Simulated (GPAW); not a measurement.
# Near-edge structure at the Mo L₃ edge of Mo on a W site in WS2 monolayer, part 2 of 3

Aim: near-edge spectra at the defect, next to it and farther off in Mo on a W site in WS2 monolayer.

GPAW 26.7.0; X-ray absorption from dipole matrix elements to empty bands, plane-wave PAW PBE.

So far. Step 3 (Ground state of the crystal): The mesh shows a gap of 2.12 eV. The excited electron is kept all the same, which keeps the cell neutral.

### Step 5. Spectrum with XCH, Mo atom 1

The holes are 8.4 Å apart. In GPAW the data set carries the hole's charge, so charge=0 means a charged cell and charge=-1 a neutral one. The excited electron is kept in the cell, where it fills the lowest empty states and screens the hole. After the field has converged, empty bands are computed with the density fixed and the dipole matrix elements are summed.

The absorber has 6 S at 2.42 Å (trigonal prismatic; the defect atom itself).

xas.py

```python
import numpy as np
from ase import Atoms
from ase.parallel import parprint, paropen
from gpaw import GPAW, PW, FermiDirac, Mixer, MixerDif, setup_paths
from gpaw.test import gen
setup_paths.insert(0, '.')
gen('Mo', name='fch2p', xcname='PBE', corehole=(2, 1, 1), write_xml=True)
from gpaw.mpi import world
world.barrier()

atoms = Atoms('MoW6S14',
    cell=[[-6.36, -5.50792157, 0],
     [1.59, -8.26188235, 0],
     [0, 0, 12.74]],
    scaled_positions=[[0, 0, 0.5],
     [0.2855063, 0.1429634, 0.5],
     [0.1429634, 0.5715302, 0.5],
     [0.5715302, 0.2855063, 0.5],
     [0.4284403, 0.7141959, 0.5],
     [0.8573638, 0.4284403, 0.5],
     [0.7141959, 0.8573638, 0.5],
     [0.7618595, 0.047631, 0.6232653],
     [0.047631, 0.1905095, 0.6232653],
     [0.904766, 0.6190628, 0.62333],
     [0.3333333, 0.3333333, 0.6233239],
     [0.1905095, 0.7618595, 0.6232653],
     [0.6190628, 0.4761712, 0.62333],
     [0.4761712, 0.904766, 0.62333],
     [0.7618595, 0.047631, 0.3767347],
     [0.047631, 0.1905095, 0.3767347],
     [0.904766, 0.6190628, 0.37667],
     [0.3333333, 0.3333333, 0.3766761],
     [0.1905095, 0.7618595, 0.3767347],
     [0.6190628, 0.4761712, 0.37667],
     [0.4761712, 0.904766, 0.37667]],
    pbc=True)
atoms.calc = calc = GPAW(legacy_gpaw=True, mode=PW(400), xc='PBE', setups={0: 'fch2p'},
    kpts={'size': (2, 2, 1), 'gamma': True}, occupations=FermiDirac(0.04),
    charge=-1, mixer=Mixer(0.05, 8, 50), maxiter=150,
    convergence={'density': 0.0001}, txt='scf.txt')
energy = atoms.get_potential_energy() + calc.get_reference_energy()
ef = calc.get_fermi_level()
out = dict(energy=energy, fermi=ef, forces=atoms.get_forces().tolist())
parprint(f'all-electron energy {energy:.4f} eV, Fermi level {ef:.4f} eV')
ev = np.array([[calc.get_eigenvalues(k, s) for k in range(len(calc.get_ibz_k_points()))] for s in range(calc.get_number_of_spins())])
out['homo'], out['lumo'], out['counts'] = ev[ev < ef].max(), ev[ev > ef].min(), sorted(set((ev < ef).sum((0, 2)).tolist()))
out['filled'] = (ev[:, 0] < ef).sum(1).tolist()

from ase.units import Ha
from gpaw.xas import dipole_matrix_elements
nb = int(calc.get_number_of_electrons() / 2) + 253
top, nb = nb, nb + 8 + nb // 12
nscf = calc.fixed_density(kpts={'size': (2, 2, 1), 'gamma': True}, nbands=nb,
    convergence={'bands': top, 'eigenstates': 1e-5}, maxiter=60, txt='nscf.txt')
cell = atoms.cell.array
ops = [cell.T @ U.T @ np.linalg.inv(cell.T) for U in nscf.wfs.kd.symmetry.op_scc]
filled = [91]  # bands filled in the ground state, by spin
E = np.arange(-6, 28, 0.1)
fwhm = np.interp(E, [4, 25], [1.78, 3.5])
Y, X, zero, highest = 0, 0, 1e9, 1e9
for spin in range(nscf.get_number_of_spins()):
    wfs = nscf.wfs
    A = dipole_matrix_elements(wfs.setups[0])
    eps = np.zeros((wfs.kd.nibzkpts, nb))
    d = np.zeros((3, A.shape[1], wfs.kd.nibzkpts, nb), complex)
    for kpt in wfs.kpt_u:
        if kpt.s == spin and 0 in kpt.P_ani:
            eps[kpt.k] = kpt.eps_n * Ha
            d[:, :, kpt.k] = (kpt.weight * wfs.nspins / 2) ** 0.5 * np.inner(A, kpt.P_ani[0])
    world.sum(eps)
    world.sum(d)
    T = np.einsum('amkn,bmkn->abkn', d, d.conj()).real
    T = sum(np.einsum('ai,ijkn,bj->abkn', R, T, R) for R in ops) / len(ops)
    empty = np.ones_like(eps, bool) & (np.arange(nb) >= filled[spin])
    zero, highest = min(zero, eps[empty].min()), min(highest, eps[:, top - 1].min())
    lines = [(eps, T, empty)] if spin == 0 else lines + [(eps, T, empty)]
for eps, T, empty in lines:
    f = np.einsum('aakn->akn', T).reshape(3, -1)
    x = eps.ravel() - zero
    w = np.interp(x, E, fwhm) / 2.35482
    g = np.exp(-0.5 * ((E[:, None] - x) / w) ** 2) / (w * (2 * np.pi) ** 0.5)
    Y = Y + (f * empty.ravel()) @ g.T
    X = X + (f * ~empty.ravel()) @ g.T
out.update(E=E.round(2).tolist(), xas=Y.tolist(), xes=X.tolist(), zero=zero, valid=highest - zero, nk=len(eps), nb=nb)
for i in range(0, len(E), 10):
    parprint(f'{E[i]:7.2f}', *(f'{v:10.3e}' for v in Y[:, i]))
import json
with paropen('out.json', 'w') as f:
    json.dump(out, f)
```

On the command line:

```bash
OMP_NUM_THREADS=1 mpirun -n 4 gpaw python xas.py
```

Numbers of over 12 decimals in the logs are rounded to 6 here.

The program printed:

```text
Input parameters:
  charge: -1
  convergence: {density: 0.0001}
  kpts: {gamma: True,
         size: (2, 2, 1)}
  maxiter: 150
  mixer: {backend: pulay,
          beta: 0.05,
          method: separate,
          nmaxold: 8,
          weight: 50}
  mode: {ecut: 400.0,
         name: pw}
  occupations: {fixmagmom: False,
                name: fermi-dirac,
                width: 0.04}
  setups: {0: fch2p}
  xc: PBE

Initialize ...

[... PAW data sets ...]

Reference energy: -2892216.074737  # eV

Spin-paired calculation

[... convergence settings ...]
Symmetries present (total): 2
  [... symmetry matrices ...]

4 k-points: 2 x 2 x 1 Monkhorst-Pack grid + [1/4,1/4,0.000000]
4 k-points in the irreducible part of the Brillouin zone
       k-points in crystal coordinates                weights
   0:     0.00000000    0.00000000    0.00000000          1/4
   1:     0.00000000    0.50000000    0.00000000          1/4
   2:     0.50000000    0.00000000    0.00000000          1/4
   3:     0.50000000    0.50000000    0.00000000          1/4

Wave functions: Plane wave expansion
  Cutoff energy: 400.000 eV
  Number of coefficients (min, max): 14226, 14243
  Pulay-stress correction: 0.000000 eV/Ang^3 (de/decut=0.000000)
  Using FFTW library
  Wavefunction extrapolation:
    Improved wavefunction reuse through dual PAW basis

Occupation numbers: Fermi-Dirac:
  width: 0.0400  # eV

Eigensolver
   Davidson(niter=2)

Densities:
  Coarse grid: 40*40*60 grid
  Fine grid: 80*80*120 grid
  Total Charge: 0.000000

Density mixing:
  Method: separate
  Backend: pulay
  Linear mixing parameter: 0.05
  old densities: 8
  Width of damping distribution: 1.1
  Damping of long wavelength oscillations: 50

[... Hamiltonian set-up ...]
Number of atoms: 21
Number of atomic orbitals: 147
Number of bands in calculation: 114
Number of valence electrons: 183
Bands to converge: occupied

... initialized

Initializing position-dependent things.

Density initialized from atomic densities
Creating initial wave functions:
  114 bands from LCAO basis set

                         S
           S       S      Mo
                    W
             S       S
               W      W  S
        S  S    S  S
         W       W
           W S       S

        S       S

Atomic positions and initial magnetic moments

Positions:
   0 Mo     0.000000    0.000000    6.370000    ( 0.0000,  0.0000,  0.0000)
   1 W     -1.588508   -2.753693    6.370000    ( 0.0000,  0.0000,  0.0000)
   2 W     -0.000514   -5.509346    6.370000    ( 0.0000,  0.0000,  0.0000)
   3 W     -3.180977   -5.506763    6.370000    ( 0.0000,  0.0000,  0.0000)
   4 W     -1.589309   -8.260418    6.370000    ( 0.0000,  0.0000,  0.0000)
   5 W     -4.771614   -8.262016    6.370000    ( 0.0000,  0.0000,  0.0000)
   6 W     -3.179077  -11.017174    6.370000    ( 0.0000,  0.0000,  0.0000)
[...]
18 S     -0.000284   -7.343705    4.799600    ( 0.0000,  0.0000,  0.0000)
  19 S     -3.180127   -7.343820    4.798776    ( 0.0000,  0.0000,  0.0000)
  20 S     -1.589871  -10.097784    4.798776    ( 0.0000,  0.0000,  0.0000)

Unit cell:
           periodic     x           y           z      points  spacing
  1. axis:    yes   -6.360000   -5.507922    0.000000    40     0.1822
  2. axis:    yes    1.590000   -8.261882    0.000000    40     0.1822
  3. axis:    yes    0.000000    0.000000   12.740000    60     0.2123

  Lengths:   8.413489   8.413489  12.740000
  Angles:   90.000000  90.000000  60.000000

Effective grid spacing dv^(1/3) = 0.2011

iter:   1  -170.720003
iter:   2  -166.610788   -0.74  -1.13
iter:   3  -163.802830   -1.15  -1.19
iter:   4  -162.712090   -1.43  -1.30
iter:   5  -162.183528   -1.76  -1.43
iter:   6  -162.647680   -1.69  -1.57
iter:   7  -162.279224   -2.01  -1.85
iter:   8  -162.161597   -2.66  -1.97
iter:   9  -162.159159   -2.93  -2.35
iter:  10  -162.132471c  -2.82  -2.44
iter:  11  -162.128298c  -3.23  -2.60
iter:  12  -162.123501c  -4.39  -2.81
iter:  13  -162.122789c  -4.48  -3.02
iter:  14  -162.122535c  -4.66  -3.20
iter:  15  -162.122387c  -4.90  -3.48
iter:  16  -162.122370c  -5.58  -3.75
iter:  17  -162.122408c  -5.62  -3.80
iter:  18  -162.122340c  -5.63  -3.79
iter:  19  -162.122342c  -6.32  -4.25c
iter:  20  -162.122347c  -6.36  -4.31c
iter:  21  -162.122338c  -6.76  -4.27c
iter:  22  -162.122338c  -6.82  -4.59c
iter:  23  -162.122337c  -7.38  -4.64c
iter:  24  -162.122337c  -7.64c -4.92c

Converged after 24 iterations.

Dipole moment: (9.236677, 26.664002, -0.000000) |e|*Ang

Energy contributions relative to reference atoms: (reference = -2892216.074737)

Kinetic:        +95.022320
Potential:     -114.024207
External:        +0.000000
XC:            -142.951366
Entropy (-ST):   -0.044794
Local:           -0.146686
SIC:             +0.000000
--------------------------
Free energy:   -162.144734
Extrapolated:  -162.122337

Showing only first 2 kpts
 Kpt  Band  Eigenvalues  Occupancy
  0    89      0.05694    2.00000
  0    90      0.69983    2.00000
  0    91      2.64227    0.04329
  0    92      2.64230    0.04327

  1    89      0.43683    2.00000
  1    90      0.46644    2.00000
  1    91      2.46537    1.29666
[...]
Fermi level: 2.48983

No gap
No difference between direct/indirect transitions

Forces in eV/Ang:
  0 Mo   -0.00002    0.00002    0.00000
  1 W    -0.09402   -0.11085    0.00000
  2 W    -0.04902    0.13683    0.00000
  3 W     0.14301   -0.02600    0.00000
  4 W    -0.23472   -0.03881    0.00000
  5 W     0.15100   -0.18390    0.00000
  6 W     0.08378    0.22271    0.00000
[...]
18 S     0.12253   -0.08081    0.07379
 19 S    -0.00269    0.05589   -0.05227
 20 S     0.04978   -0.02558   -0.05226
Scalar-relativistic atomic PBE calculation for Mo (Molybdenum, Z=42)
Core hole in 2p state (2p occupation: 5.0)
750 radial gridpoints.
|------------------------------------------------|
|------------------------------------------------|
[... the atom generator's iteration count ...]

Energy contributions:
-------------------------
Kinetic:    +4075.438731
XC:          -119.209936
Potential:  -7909.697617
-------------------------
Total:      -3953.468822

state      eigenvalue         ekin         rmax
-----------------------------------------------
1s^2.0 :  -733.906869   924.517908        0.023
2s^2.0 :  -106.400865   190.089731        0.129
2p^5.0 :   -95.964611   182.967324        0.103
3s^2.0 :   -18.866155    51.329851        0.378
3p^6.0 :   -15.332986    47.793629        0.370
3d^10.0:    -9.551490    43.130521        0.312
4s^2.0 :    -2.900268    11.909939        0.962
4p^6.0 :    -1.916661     9.786804        1.032
4d^5.0 :    -0.527519     5.302466        1.260
5s^1.0 :    -0.410285     1.607119        2.657
5p^0.0 :    -0.250231     0.991283        3.289
-----------------------------------------------
(units: Bohr and Hartree)

Generating PAW setup
Kinetic energy of the core from tauc = 4043.606873047512
Cutoffs:
rc(s)=2.340
rc(p)=2.450
rc(d)=2.450
rc(vbar)=2.340
rc(comp)=2.270
rc(nct)=2.450

Kinetic energy of the core states: 3964.778581
Charge: 1.0
Core electrons: 27.0
Valence electrons: 14.0
Pseudo-core charge: 0.000160
Shape function alpha=1.941
Pseudo-electron charge 6.114097
state    eigenvalue         norm
--------------------------------
4s(2) :    -2.900268     0.422828
5s(1) :    -0.410285     0.981063
4p(6) :    -1.916661     0.274419
5p(0) :    -0.250231     0.975993
4d(5) :    -0.527519     0.528141
*d    :     0.472481
--------------------------------

Diagonalizing with gridspacing h=0.050

state   all-electron     PAW
-------------------------------
4s:      -2.900268    -2.900927
4p:      -1.916661    -1.917897
4d:      -0.527519    -0.529399
*f:                   -0.027809
-------------------------------
all-electron energy -2892378.1971 eV, Fermi level 2.4898 eV
[...]
25.00  4.766e-06  4.819e-06  4.923e-06
  26.00  3.313e-06  3.378e-06  3.395e-06
  27.00  1.821e-06  1.874e-06  1.827e-06
```

It took 4.6 min on 4 MPI ranks of Arm Neoverse V2, shared host; peak memory 0.91 GiB; 19 min of CPU time.

The Mo L₃ spectrum, Mo atom 1, excited-electron core hole (neutral cell) (energy from the bottom of the conduction band, which holds the excited electron; intensity scaled to a mean of 1 over the first 20 eV):

```tsv
E (eV)	isotropic	ε ∥ x	ε ∥ z
-2.0	0.06	0.07	0.05
-1.0	1.25	1.39	0.98
0.0	5.30	5.53	4.85
1.0	5.62	5.33	6.20
2.0	2.14	1.89	2.64
3.0	0.73	0.60	0.99
4.0	0.31	0.29	0.35
5.0	0.30	0.36	0.18
6.0	0.46	0.53	0.31
7.0	0.66	0.70	0.58
8.0	0.76	0.76	0.74
9.0	0.82	0.83	0.81
10.0	0.82	0.84	0.78
11.0	0.71	0.72	0.68
12.0	0.63	0.63	0.62
13.0	0.58	0.57	0.60
14.0	0.52	0.50	0.56
15.0	0.49	0.47	0.52
16.0	0.44	0.44	0.46
17.0	0.39	0.39	0.39
18.0	0.37	0.38	0.34
19.0	0.42	0.45	0.35
20.0	0.51	0.55	0.43
21.0	0.57	0.59	0.52
```

Main maxima below 20 eV (height): 0.6 eV (6.38) and 9.4 eV (0.84). At an L edge the dipole rule selects empty d (and weakly s) states on the absorber, and the strong line at the onset measures the empty part of its d band.

The energy difference (zero at 2548 eV) isn't read as a photon energy: for so heavy an absorber the terms left out (core spin–orbit splitting, the hole's spin, the functional's error) amount to tens of eV or more.

### Step 6. Cell without a hole, the energy reference

The absorbing element, whose data set is made anew, changes for the next run, so it gets a reference energy of its own.

scf.py

```python
import numpy as np
from ase import Atoms
from ase.parallel import parprint, paropen
from gpaw import GPAW, PW, FermiDirac, Mixer, MixerDif, setup_paths
from gpaw.test import gen
setup_paths.insert(0, '.')
gen('S', name='nch1s', xcname='PBE', corehole=(1, 0, 0), write_xml=True)
from gpaw.mpi import world
world.barrier()

atoms = Atoms('MoW6S14',
    cell=[[-6.36, -5.50792157, 0],
     [1.59, -8.26188235, 0],
     [0, 0, 12.74]],
    scaled_positions=[[0, 0, 0.5],
     [0.2855063, 0.1429634, 0.5],
     [0.1429634, 0.5715302, 0.5],
     [0.5715302, 0.2855063, 0.5],
     [0.4284403, 0.7141959, 0.5],
     [0.8573638, 0.4284403, 0.5],
     [0.7141959, 0.8573638, 0.5],
     [0.7618595, 0.047631, 0.6232653],
     [0.047631, 0.1905095, 0.6232653],
     [0.904766, 0.6190628, 0.62333],
     [0.3333333, 0.3333333, 0.6233239],
     [0.1905095, 0.7618595, 0.6232653],
     [0.6190628, 0.4761712, 0.62333],
     [0.4761712, 0.904766, 0.62333],
     [0.7618595, 0.047631, 0.3767347],
     [0.047631, 0.1905095, 0.3767347],
     [0.904766, 0.6190628, 0.37667],
     [0.3333333, 0.3333333, 0.3766761],
     [0.1905095, 0.7618595, 0.3767347],
     [0.6190628, 0.4761712, 0.37667],
     [0.4761712, 0.904766, 0.37667]],
    pbc=True)
atoms.calc = calc = GPAW(legacy_gpaw=True, mode=PW(400), xc='PBE', setups={11: 'nch1s'},
    kpts={'size': (2, 2, 1), 'gamma': True}, occupations=FermiDirac(0.02),
    charge=0, mixer=Mixer(0.05, 8, 50), maxiter=150,
    convergence={'density': 0.0001}, txt='scf.txt')
energy = atoms.get_potential_energy() + calc.get_reference_energy()
ef = calc.get_fermi_level()
out = dict(energy=energy, fermi=ef, forces=atoms.get_forces().tolist())
parprint(f'all-electron energy {energy:.4f} eV, Fermi level {ef:.4f} eV')
ev = np.array([[calc.get_eigenvalues(k, s) for k in range(len(calc.get_ibz_k_points()))] for s in range(calc.get_number_of_spins())])
out['homo'], out['lumo'], out['counts'] = ev[ev < ef].max(), ev[ev > ef].min(), sorted(set((ev < ef).sum((0, 2)).tolist()))
out['filled'] = (ev[:, 0] < ef).sum(1).tolist()
import json
with paropen('out.json', 'w') as f:
    json.dump(out, f)
```

On the command line:

```bash
OMP_NUM_THREADS=1 mpirun -n 4 gpaw python scf.py
```

The program printed:

```text
Input parameters:
  convergence: {density: 0.0001}
  kpts: {gamma: True,
         size: (2, 2, 1)}
  maxiter: 150
  mixer: {backend: pulay,
          beta: 0.05,
          method: separate,
          nmaxold: 8,
          weight: 50}
  mode: {ecut: 400.0,
         name: pw}
  occupations: {fixmagmom: False,
                name: fermi-dirac,
                width: 0.02}
  setups: {11: nch1s}
  xc: PBE

Initialize ...

[...]
3s(2) :    -0.634076     1.192540
*s    :     0.365924
3p(4) :    -0.257545     0.999977
*p    :     0.742455
*d    :     0.000000
--------------------------------

Diagonalizing with gridspacing h=0.050

state   all-electron     PAW
-------------------------------
3s:      -0.634076    -0.634693
3p:      -0.257545    -0.257957
*d:                    0.042231
*f:                    0.074234
-------------------------------
all-electron energy -2894926.2343 eV, Fermi level 1.7919 eV
[key lines of the parts left out:]
Converged after 22 iterations.
Dipole moment: (9.180187, 26.500922, 0.000000) |e|*Ang
Free energy:   -155.452824
Fermi level: 1.79191
```

Elapsed: 70 s, on 4 MPI ranks; peak memory 0.5 GiB.

Reference energy: -2894926.234 eV with the cores included.

### Step 7. Spectrum with XCH, S atom 12

The holes are 8.4 Å apart. The excited electron is kept in the cell, where it fills the lowest empty states and screens the hole. After the field has converged, empty bands are computed with the density fixed and the dipole matrix elements are summed.

The absorber has 2 W at 2.41 Å and 1 Mo at 2.42 Å (pyramidal; 2.4 Å from the defect atom).

xas.py: that of step 5 with these lines changed.

```diff
@@ -6,3 +6,3 @@
 setup_paths.insert(0, '.')
-gen('Mo', name='fch2p', xcname='PBE', corehole=(2, 1, 1), write_xml=True)
+gen('S', name='fch1s', xcname='PBE', corehole=(1, 0, 1), write_xml=True)
 from gpaw.mpi import world
@@ -36,3 +36,3 @@
     pbc=True)
-atoms.calc = calc = GPAW(legacy_gpaw=True, mode=PW(400), xc='PBE', setups={0: 'fch2p'},
+atoms.calc = calc = GPAW(legacy_gpaw=True, mode=PW(400), xc='PBE', setups={11: 'fch1s'},
     kpts={'size': (2, 2, 1), 'gamma': True}, occupations=FermiDirac(0.04),
@@ -58,3 +58,3 @@
 E = np.arange(-6, 28, 0.1)
-fwhm = np.interp(E, [4, 25], [1.78, 3.5])
+fwhm = np.interp(E, [4, 25], [0.9, 3.5])
 Y, X, zero, highest = 0, 0, 1e9, 1e9
@@ -62,3 +62,3 @@
     wfs = nscf.wfs
-    A = dipole_matrix_elements(wfs.setups[0])
+    A = dipole_matrix_elements(wfs.setups[11])
     eps = np.zeros((wfs.kd.nibzkpts, nb))
@@ -66,5 +66,5 @@
     for kpt in wfs.kpt_u:
-        if kpt.s == spin and 0 in kpt.P_ani:
+        if kpt.s == spin and 11 in kpt.P_ani:
             eps[kpt.k] = kpt.eps_n * Ha
-            d[:, :, kpt.k] = (kpt.weight * wfs.nspins / 2) ** 0.5 * np.inner(A, kpt.P_ani[0])
+            d[:, :, kpt.k] = (kpt.weight * wfs.nspins / 2) ** 0.5 * np.inner(A, kpt.P_ani[11])
     world.sum(eps)
```

On the command line:

```bash
OMP_NUM_THREADS=1 mpirun -n 4 gpaw python xas.py
```

The program printed:

```text
Input parameters:
  charge: -1
  convergence: {density: 0.0001}
  kpts: {gamma: True,
         size: (2, 2, 1)}
  maxiter: 150
  mixer: {backend: pulay,
          beta: 0.05,
          method: separate,
          nmaxold: 8,
          weight: 50}
  mode: {ecut: 400.0,
         name: pw}
  occupations: {fixmagmom: False,
                name: fermi-dirac,
                width: 0.04}
  setups: {11: fch1s}
  xc: PBE

[...]
*p    :     0.281008
*d    :     0.000000
--------------------------------

Diagonalizing with gridspacing h=0.050

state   all-electron     PAW
-------------------------------
3s:      -1.143740    -1.144551
3p:      -0.718992    -0.719674
*d:                   -0.150764
*f:                   -0.016520
-------------------------------
all-electron energy -2892442.0027 eV, Fermi level 2.7854 eV
[...]
26.00  8.092e-07  7.790e-07  9.936e-07
  27.00  3.953e-07  3.774e-07  5.051e-07
[key lines of the parts left out:]
Converged after 25 iterations.
Dipole moment: (9.352411, 26.394106, 0.073255) |e|*Ang
Free energy:   -165.398000
Fermi level: 2.78539
```

It took 4.8 min on 4 MPI ranks; peak memory 0.92 GiB.

The S K spectrum, S atom 12, excited-electron core hole (neutral cell) (energy from the bottom of the conduction band, which holds the excited electron; intensity scaled to a mean of 1 over the first 20 eV):

```tsv
E (eV)	isotropic	ε ∥ x	ε ∥ y	ε ∥ z
-2.0	0.00	0.00	0.00	0.00
-1.0	0.04	0.07	0.05	0.01
0.0	2.94	3.96	3.54	1.33
1.0	1.71	1.69	1.85	1.60
2.0	1.01	0.90	1.05	1.09
3.0	0.77	0.58	0.62	1.12
4.0	0.29	0.14	0.17	0.55
5.0	0.82	0.36	0.44	1.68
6.0	0.63	0.44	0.46	0.98
7.0	0.92	0.85	0.86	1.06
8.0	1.02	1.10	1.11	0.83
9.0	1.13	1.20	1.27	0.92
10.0	1.29	1.44	1.46	0.97
11.0	1.24	1.30	1.25	1.18
12.0	0.95	0.88	0.88	1.10
13.0	0.76	0.75	0.77	0.76
14.0	0.64	0.65	0.66	0.60
15.0	0.74	0.77	0.77	0.69
16.0	0.88	0.87	0.87	0.92
17.0	0.97	0.90	0.89	1.11
18.0	1.01	0.98	0.97	1.08
19.0	0.99	1.03	1.01	0.93
20.0	0.96	1.07	1.04	0.79
21.0	0.99	1.12	1.10	0.74
```

Main maxima below 20 eV (height): 0.2 eV (3.36), 2.5 eV (1.07), 5.2 eV (0.85) and 10.4 eV (1.34). A K edge sees empty p states; the first features are S p mixed into the empty d states of the Mo and W neighbours, and the broad ones above probably into the cations' higher empty bands.

The total-energy difference is 2484.23 eV. One term is added: -16.94 eV, since the hole is spin-paired here and a spin-polarised one costs that much less in the free atom (computed apart). The photon energy is then 2467.29 eV. The functional leaves an error of a few eV in such absolute values.

[end of part 2 of 3]

[Banner, clock and machine lines of the logs are left out without a mark of their own.]

[Logs are printed without paths, hosts, clocks, repeated set-up lines and the standing remarks that a program may print on its own settings, such as how far it seeks lower states.]

[Hosts, paths, dates, database ids (printed as entryN), source tags and the programs' standing remarks are cut or masked in the printed files.]

[Lists of maxima count a maximum above −3 eV only where it reaches 4 % of the highest in the window and stands out from its surroundings by 2 % of it (1.5 % where it reaches 55 %); shoulders and weaker maxima are passed over, and of the rest the first, up to two pre-edge ones and the few strongest are named.]
